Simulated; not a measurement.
# What other settings do to the phonons of Tl2Se (model cell, started as antifluorite)

Which inputs matter for the phonons of Tl2Se (model cell, started as antifluorite), and which break the run?

Program: an electronic-structure code. Level of theory: DFT PBE, scalar-relativistic, plane waves, PAW. Results are calculated unless marked as measured.

The structure was built from a prototype and need not be the compound's stable phase.

### 1. The starting structure

It takes space group Fm-3m (No. 225, cubic). Conventional cell: a = 7.574 Å, b = 7.574 Å, c = 7.574 Å, α = 90.00°, β = 90.00°, γ = 90.00°. Nearest to Se lie 8 Tl at 3.28 Å. Nearest to Tl lie 4 Se at 3.28 Å. Farther neighbours and most contacts between anions are not listed.

### 2. Linear response at the zone centre

The cell comes from relaxations at this level that are not shown. The zone centre comes first: it holds the modes that light can see, as far as symmetry allows. No field response is asked.

input.yaml reads:

```yaml
crystal:
  lattice:
    - [0.0, 3.7870920244, 3.7870920244]
    - [3.7870920244, 0.0, 3.7870920244]
    - [3.7870920244, 3.7870920244, 0.0]
  atoms:
    - { symbol: Se, position: [0.0, 0.0, 0.0] }
    - { symbol: Tl, position: [0.25, 0.25, 0.25] }
    - { symbol: Tl, position: [0.75, 0.75, 0.75] }
kpoints:
  mp_grid: { grid: [8, 8, 8] }
hamiltonian:
  xc: pbe
scf:
  occupations: { method: gaussian, width: 0.02 }
output:
  eigenvalues: true
phonons:
  method: dfpt
```

Command:

```
$ dft run input.yaml --threads 4 --pin off --max-ram 7168MiB --backend cpu --events-out ev --progress --plain --runs-dir out
```

Numbers of over 12 decimals in the logs are rounded to 6 here.

Output:

```text
zone centre: on kpoints.mp_grid the ground state, and the responses unless they are solved on pairs of k-points, stand on 59 of the mesh's 512 k-points, reduced under 8 symmetry operations, with k and −k counted as one. Each operation leaves every solved displacement unchanged or reverses it
Engine: dft, aarch64-unknown-linux-gnu
Pseudopotentials: kind: paw
Pseudopotential: Se, paw, valence charge 16, recommended cutoff 420 eV (normal), Se.paw
Pseudopotential: Tl, paw, valence charge 13, recommended cutoff 420 eV (normal), Tl.paw
Functional definition: PBE
  parameter kappa = 0.804
  parameter beta = 0.066725
  exchange = pbe_x(kappa = kappa, mu = beta*pi^2/3)
  correlation = pbe_c(beta = beta)
Crystal: 3 atoms, lattice volume = 108.629 Å³
Basis set: ecut = 420 eV, 2109 PW (Γ), exchange–correlation on 72×72×72 points (8 copies of the dense FFT grid, shifted against one another)
Bands: 26, of which v1, the nominal top of the filled ones, is band 21 counted from 1 (20 counted from 0)
Symmetry: 48 space group operations
k-points: 59 of 512 (irreducible under 8 space group operations, time reversal used)
Non-local potential: Se, projectors of the file, l = 0: 2, l = 1: 2, l = 2: 3, l = 3: 1
Non-local potential: Tl, projectors of the file, l = 0: 2, l = 1: 2, l = 2: 2, l = 3: 1
PAW form: soft (Blöchl's): semilocal exchange-correlation on the pseudo side does not see the compensation charge
PAW one-centre angular grid: Se, 590 points (default); XC on 64 Gauss nodes
PAW one-centre angular grid: Tl, 590 points (default); XC on 64 Gauss nodes
Initial density: superposition of atomic densities (neutral atoms: chi_scale 0, normalization atom), corrected by the library's trained network
Initial wavefunctions: pseudopotential atomic-orbital guess
Functional: x = pbe(κ = 0.804, μ = 0.219515), c = pbe(β = 0.066725)
SCF iter   1: F=—  HF=-28358.309188 eV  |F-HF|=—  |Δ(HF+E_count)|=         —  Δρ=5.53e-4  dr2=5.33e-4  ethr=1.77e-3  ⟨swp⟩=6.2  Hψ=6258  notcnv=0
preconditioner: auto → none  [insulator: Δε(μ)=0.134 eV  Ē_g=11.887 eV  σ=0.020 eV  W_gap=1.00  n_scr=14 (ndim 8)  ℏωp=20.2 eV  f_vac=0.119  D(μ)=0.00/eV (n_scr^D=0)  ε∞_Penn≈3.9]
SCF iter   2: F=—  HF=-28358.308110 eV  |F-HF|=—  |Δ(HF+E_count)|=   1.08e-3  Δρ=3.28e-4  dr2=2.00e-4  ethr=1.27e-6  ⟨swp⟩=2.8  Hψ=3279  notcnv=0  defer=35
SCF iter   3: F=—  HF=-28358.308348 eV  |F-HF|=—  |Δ(HF+E_count)|=   2.38e-4  Δρ=1.91e-4  dr2=7.57e-5  ethr=4.76e-7  ⟨swp⟩=2.0  Hψ=2534  notcnv=0  defer=35
SCF iter   4: F=—  HF=-28358.308443 eV  |F-HF|=—  |Δ(HF+E_count)|=   9.47e-5  Δρ=3.50e-5  dr2=3.05e-6  ethr=1.80e-7  ⟨swp⟩=2.0  Hψ=2536  notcnv=0  defer=35
SCF iter   5: F=—  HF=-28358.308447 eV  |F-HF|=—  |Δ(HF+E_count)|=   4.21e-6  Δρ=1.11e-5  dr2=8.80e-8  ethr=7.26e-9  ⟨swp⟩=2.0  Hψ=2467  notcnv=0  defer=35
SCF iter   6: F=—  HF=-28358.308447 eV  |F-HF|=—  |Δ(HF+E_count)|=   5.14e-7  Δρ=3.71e-6  dr2=7.52e-9  ethr=2.10e-10  ⟨swp⟩=2.1  Hψ=2430  notcnv=0  defer=35
SCF iter   7: F=—  HF=-28358.308447 eV  |F-HF|=—  |Δ(HF+E_count)|=   4.63e-8  Δρ=4.68e-7  dr2=2.26e-10  ethr=1.79e-11  ⟨swp⟩=2.2  Hψ=2355  notcnv=0  defer=35
SCF iter   8: F=—  HF=-28358.308447 eV  |F-HF|=—  |Δ(HF+E_count)|=  3.89e-10  Δρ=1.83e-7  dr2=3.32e-11  ethr=1.00e-12  ⟨swp⟩=2.2  Hψ=1859  notcnv=0  defer=35
SCF iter   9: F=-28358.308447 eV  HF=-28358.308447 eV  |F-HF|=7.28e-12  |Δ(HF+E_count)|=  5.46e-11  Δρ=3.31e-8  dr2=7.29e-13  ethr=1.00e-12  ⟨swp⟩=8.9  Hψ=7377  notcnv=0
SCF 1 converged in 9 iterations: F = -28358.308447 eV  dr2 = 7.29e-13
  greatest PAW one-centre occupation: 1.000 electrons in one spin orbital (limit 2), on the Se atom at site 0 (counted from 0), in its partial waves of l = 2
DFPT response loops at Γ: preconditioner auto → Resta (q_TF=auto, 2.329 Å⁻¹)  ε∞=20.1 (no band partly filled); β = 1.00, the filter's whole step (`scf.mixing.beta` (0.50) is not read by the response loops at its default; to damp them type it under 1.00, their step now; it binds the ground state too); Broyden in place of MSR1
SCF converged after 9 iterations
Free energy (F): -28358.308447 eV
Harris-Foulkes:  -28358.308447 eV  (|F-HF|=7.28e-12)
Internal energy: -28358.308447 eV  (E = F + TS)
E sigma→0 (E₀):  -28358.308447 eV
Fermi energy:    6.445448 eV
--- Per-component energies (eV) ---
  E_band       = -484.036383
  E_kinetic    = 781.295853
  E_local      = -5006.248902  (includes V_loc(G=0)·N_el)
  E_nonlocal   = 39.471505
  E_hartree    = 2202.325182
  E_xc         = -565.772937
  E_vxc        = -381.872423  (∫ρ·V_xc dr)
  E_paw        = -22236.219733  (= ΣΔE_a)
  E_vpaw       = -321.332253  (= ΣTr[D̂ρ^β])
  E_aug_tail   = -0.000536  (compensation charges beyond the density's cutoff)
  E_ewald      = -3573.158879
  E_smearing   = -0.000000  (= −TS)
  E_closure    = 0.000000  (closes the sum)
  Σ components = -28358.308447   (vs F -28358.308447, Δ=0.00e0)
--- Band table (eV; the first three rows and the last of 59) ---
  k-point 0: bands = [... 17 lower, 2.8839, 4.6619, 4.6619, 4.6619, 7.4671, 7.4671, 7.4671, 11.4070, ... 1 higher]
  k-point 1: bands = [... 17 lower, 2.6193, 4.5818, 4.5818, 4.6930, 7.6371, 7.6371, 8.0334, 10.9439, ... 1 higher]
  k-point 2: bands = [... 17 lower, 1.9560, 4.4177, 4.4177, 5.1138, 7.9864, 7.9864, 8.9116, 10.5966, ... 1 higher]
  k-point 58: bands = [... 17 lower, 0.4164, 3.3340, 5.4285, 5.4285, 7.1916, 8.1587, 10.4081, 10.4081, ... 1 higher]
--- Phonons (Γ-DFPT): 2 representative perturbations + reference, on 59 of 512 k-points (Σ response iterations 6) ---
  k mesh reduced under 8 symmetry operations, with k and −k counted as one. Each operation leaves every solved displacement unchanged or reverses it
  ASR residual: 6.061e-5 → 0.000e0 eV/Å²; symmetrization residual: 1.818e-5 eV/Å²
  ASR residual per site (eV/Å²): 6.06e-5 4.03e-6 4.03e-6
  Γ frequencies (cm⁻¹): 0.00 0.00 0.00 52.80 52.80 52.80 76.01 76.01 76.01
  non-analytic LO–TO correction: not included (Born effective charges unavailable; polar crystals: no LO–TO splitting at Γ)
```

The job ended after 10 s (4 threads of Arm Neoverse V2, shared host; peak memory 0.83 GiB; 39 s of CPU time).

Numbers from this step:

| Item | Value |
| --- | --- |
| volume per atom | 36.21 Å³ |
| gap on the k-mesh | 0.1492 eV |
| sum-rule residual before enforcement | 6.06e-5 eV/Å² |
| point group | m-3m |
| highest optical mode at the zone centre (no LO-TO term) | 76.01 cm⁻¹ |
| lowest optical zone-centre mode | 52.8 cm⁻¹ |

Without the LO-TO term. Patterns of degenerate modes are one choice out of their space. Modes at Γ, with each element's share of the kinetic energy:

```tsv
mode	frequency (cm⁻¹)	symmetry	Se %	Tl %
1	0.0	acoustic	16	84
2	0.0	acoustic	16	84
3	0.0	acoustic	16	84
4	52.8	T2g	0	100
5	52.8	T2g	0	100
6	52.8	T2g	0	100
7	76.0	T1u	84	16
8	76.0	T1u	84	16
9	76.0	T1u	84	16
```

Displacements in mode 6 (52.8 cm⁻¹), the largest set to 1:
```
Se1  0.00  0.00  0.00
Tl2  0.00 -0.94 -1.00
Tl3  0.00  0.94  1.00
```

Displacements in mode 7 (76.0 cm⁻¹), the largest set to 1:
```
Se1  0.00  1.00  0.00
Tl2  0.00 -0.19  0.00
Tl3  0.00 -0.19  0.00
```

Before it was imposed, the acoustic sum rule was missed by 6.1e-5 eV/Å². Small misses are needed for a sound result but don't prove that mesh and cutoff are converged. The lowest optical mode is real, 52.8 cm⁻¹.

### 3. Response at finite wavevector

Stability and thermal properties need the whole zone. Linear response on a 2×2×2 q mesh gives force constants as far as a supercell of that size would.

Edit input.yaml of step 2 so:

```diff
@@ -19 +19,8 @@
   method: dfpt
+  qmesh: [2, 2, 2]
+  temperatures: { t_max: 1000, t_step: 50 }
+  qpath:
+    path:
+      - [[0.0, 0.0, 0.0], [0.5, 0.0, 0.5], [0.625, 0.25, 0.625]]
+      - [[0.375, 0.375, 0.75], [0.0, 0.0, 0.0], [0.5, 0.5, 0.5], [0.5, 0.25, 0.75], [0.5, 0.0, 0.5]]
+    npoints: 10
```

Output:

```text
Warning: phonons: the dynamical matrix that this run interpolates holds no multipole term above the dipole-dipole one, and a site of this crystal is no centre of inversion, so its interpolated transverse optical and acoustic branches and sound speeds can stay off near Gamma, and the density of states and the thermodynamics with them. What a run solves at a wave vector of phonons.qpoints, Gamma apart, where the deck admits one, is free of this, and under fd what a larger phonons.supercell samples
[...]
Crystal: 3 atoms, lattice volume = 108.629 Å³
Basis set: ecut = 420 eV, 2109 PW (Γ), exchange–correlation on 72×72×72 points (8 copies of the dense FFT grid, shifted against one another)
Bands: 26, of which v1, the nominal top of the filled ones, is band 21 counted from 1 (20 counted from 0)
Symmetry: 48 space group operations
k-points: 29 of 512
[...]
SCF iter   1: F=—  HF=-28358.309040 eV  |F-HF|=—  |Δ(HF+E_count)|=         —  Δρ=5.53e-4  dr2=5.24e-4  ethr=1.77e-3  ⟨swp⟩=6.2  Hψ=3062  notcnv=0
[...]
SCF iter   9: F=-28358.308447 eV  HF=-28358.308447 eV  |F-HF|=3.64e-12  |Δ(HF+E_count)|=  5.46e-11  Δρ=3.31e-8  dr2=7.38e-13  ethr=1.00e-12  ⟨swp⟩=9.1  Hψ=3630  notcnv=0
SCF 1 converged in 9 iterations: F = -28358.308447 eV  dr2 = 7.38e-13
[...]
iter 1 solved again at ethr=1.50e-8 eV; its pass at ethr=3.10e-3 eV (dr2=6.31e-6 eV) is discarded
SCF iter   1: F=—  HF=-28358.308447 eV  |F-HF|=—  |Δ(HF+E_count)|=         —  Δρ=1.65e-7  dr2=5.20e-11  ethr=1.50e-8  ⟨swp⟩=3.5  Hψ=5293  notcnv=0
eigensolver tolerance schedule: the retry pair's looser diagonalisation over-reported the residual by 121243.94 of it (diagonalisation noise at 1.42 of the residual, at the tolerance the schedule requests for it); recorded, not acted on — ethr = c·dr2/N_el stays at c = 1.0e-1
[...]
SCF iter   2: F=—  HF=-28358.308447 eV  |F-HF|=—  |Δ(HF+E_count)|=   5.51e-7  Δρ=1.69e-7  dr2=9.28e-11  ethr=1.00e-12  ⟨swp⟩=3.1  Hψ=1703  notcnv=0
SCF iter   3: F=-28358.308447 eV  HF=-28358.308447 eV  |F-HF|=2.18e-11  |Δ(HF+E_count)|=  2.55e-11  Δρ=7.51e-8  dr2=9.60e-12  ethr=1.00e-12  ⟨swp⟩=1.9  Hψ=1817  notcnv=0
SCF 2 converged in 3 iterations: F = -28358.308447 eV  dr2 = 9.60e-12
k-points: 59 of 512 (irreducible under 8 space group operations, time reversal used)
[...]
SCF iter   3: F=-28358.308447 eV  HF=-28358.308447 eV  |F-HF|=0.00e0  |Δ(HF+E_count)|=  7.28e-12  Δρ=6.73e-8  dr2=2.88e-12  ethr=1.00e-12  ⟨swp⟩=1.0  Hψ=3245  notcnv=0
SCF 3 converged in 3 iterations: F = -28358.308447 eV  dr2 = 2.88e-12
NSCF: frozen V_eff on 59 k-points
[...]
k-points: 163 of 1728 (irreducible under 8 space group operations, time reversal used)
[...]
SCF iter   7: F=-28358.309968 eV  HF=-28358.309968 eV  |F-HF|=1.46e-11  |Δ(HF+E_count)|=  5.31e-10  Δρ=4.19e-8  dr2=1.43e-12  ethr=1.00e-12  ⟨swp⟩=3.0  Hψ=8803  notcnv=0
SCF 4 converged in 7 iterations: F = -28358.309968 eV  dr2 = 1.43e-12
[...]
SCF converged after 9 iterations
Free energy (F): -28358.308447 eV
[...]
Internal energy: -28358.308447 eV  (E = F + TS)
E sigma→0 (E₀):  -28358.308447 eV
Fermi energy:    6.445448 eV
[...]
--- Band table (eV; the first three rows and the last of 29) ---
  k-point 0: bands = [... 17 lower, 2.8839, 4.6619, 4.6619, 4.6619, 7.4671, 7.4671, 7.4671, 11.4070, ... 1 higher]
  k-point 1: bands = [... 17 lower, 2.6193, 4.5818, 4.5818, 4.6930, 7.6371, 7.6371, 8.0334, 10.9439, ... 1 higher]
  k-point 2: bands = [... 17 lower, 1.9560, 4.4177, 4.4177, 5.1138, 7.9864, 7.9864, 8.9116, 10.5966, ... 1 higher]
  k-point 28: bands = [... 17 lower, 0.4164, 3.3340, 5.4285, 5.4285, 7.1916, 8.1587, 10.4081, 10.4081, ... 1 higher]
--- Phonons (Γ-DFPT): 2 representative perturbations + reference (Σ response iterations 6) ---
  ASR residual: 6.283e-5 → 0.000e0 eV/Å²; symmetrization residual: 1.861e-5 eV/Å²
  ASR residual per site (eV/Å²): 6.28e-5 4.85e-6 4.85e-6
  Γ frequencies (cm⁻¹): 0.00 0.00 0.00 52.80 52.80 52.80 76.01 76.01 76.01
--- Phonons (arbitrary-q DFPT): 3 irreducible q on the 2×2×2 mesh ---
  q = [0.0000, 0.0000, 0.0000] (star 1, of the zone-centre solve; hermiticity 2.65e-5, symmetrization 2.02e-11): -0.00 -0.00 -0.00 52.80 52.80 52.80 76.01 76.01 76.01
  q = [0.0000, 0.0000, -0.5000] (star 4, 2 solved perturbations on 150 of 512 k-point pairs; hermiticity 2.95e-5, symmetrization 1.05e-5): 21.04 21.04 45.53 45.53 46.70 58.17 73.30 74.97 74.97
  q = [0.0000, -0.5000, -0.5000] (star 3, 4 solved perturbations in 308 linear systems a pass and spin channel, the states on 95 of 512 k-point pairs; hermiticity 9.23e-6, symmetrization 3.25e-8): -36.28 -36.28 30.01 32.62 32.62 64.16 64.33 64.33 103.12
  sum rule: each row above includes the acoustic sum rule's correction from the zone centre's row sums; it moved no ω² by more than (0.47 cm⁻¹)²
  mesh force constants: q→R imaginary residual 3.90e-17; ASR residual 6.283e-5 → 0.000e0 eV/Å²; symmetrization residual 6.661e-16 eV/Å²
  interpolated dispersion: 62 rows × 9 modes
  density of states and harmonic sums: on the 14×14×14 q-mesh, interpolated from the force constants of a 2×2×2 supercell (no non-analytic term)
  largest difference from the sums on the solved wave vectors: F 1.57e-1 eV, S 1.96e-4 and C_V 4.02e-5 eV/K
  zero-point energy: 0.026611 eV/cell   skipped modes (ω ≤ 0): 79, of them read as no rigid motion or as one in doubt: 76 (6.757e-1 modes/cell left out, lowest -36.28 cm⁻¹)   left out of the sums: 7.52e-2 of the cell's modes: C_V's classical limit lies that fraction below 3 k_B per atom; for a crystal, a wire or a layer, F and S can be off by more, and a phonons.interpolated_qmesh denser along its periods is the remedy for the sampling
```

Wall time 93 s (4 threads); peak memory 1.2 GiB; 6 min of CPU time.

This step gave:

```yaml
sum_rule_residual_before_enforcement: 6.28e-5 eV/Å²
lowest_frequency_on_the_path: -36.28 cm⁻¹
highest_frequency_on_the_path_or_at_a_solved_wavevector: 103.1 cm⁻¹
lowest_mode_on_the_q_mesh_acoustic_modes_at_gamma_apart: -36.28 cm⁻¹
```

Frequencies (cm⁻¹) solved at each irreducible wavevector; negative means imaginary. Frequencies by wavevector, by row:

```tsv
q in reciprocal lattice units	star	mode 1	mode 2	mode 3	mode 4	mode 5	mode 6	mode 7	mode 8	mode 9
0 0 0	1	0	0	0	52.8	52.8	52.8	76	76	76
0 0 -0.5	4	21	21	45.5	45.5	46.7	58.2	73.3	75	75
0 -0.5 -0.5	3	-36.3	-36.3	30	32.6	32.6	64.2	64.3	64.3	103.1
```

Symmetry leaves 3 wavevectors to solve. The lowest mode among them, the acoustic zeros apart, lies at q = (0, -0.5, -0.5) and is imaginary, 36.3i cm⁻¹, so the energy falls along it.

### 4. Test: finite displacements in the unit cell alone

The change under test: finite displacements in the unit cell alone. Against the base run the input also has a cap on SCF iterations.

input.yaml, the sections that differ from step 3:

```yaml
scf:
  occupations: { method: gaussian, width: 0.02 }
  max_iter: 50
phonons:
  method: fd
# crystal, kpoints, hamiltonian, output: as in step 3
```

Output:

```text
Error: invalid value for `phonons.supercell`: required by the finite-displacement method on a deck with neither qmesh nor qpoints — the diagonal repeat sets the real-space truncation of the force constants; set supercell: [n1, n2, n3], or qmesh: [n1, n2, n3] to solve the wavevectors of that mesh each in its own smallest supercell, or method: dfpt for the supercell-free response
```

Wall time 0.01 s (4 threads); peak memory 0.12 GiB.

The program refused the input before any cycle.

The program's message: “Error: invalid value for `phonons.supercell`: required by the finite-displacement method on a deck with neither qmesh nor qpoints — the diagonal repeat sets the real-space truncation of the force cons …”

The fault put into the input: finite displacements without a supercell.

(Continued in part 2 of 2.)

[Logs are printed without paths, hosts, clocks, repeated set-up lines and the standing remarks that a program may print on its own settings, such as how far it seeks lower states.]

[Hosts, paths, dates, database ids (printed as entryN), source tags and the programs' standing remarks are cut or masked in the printed files.]
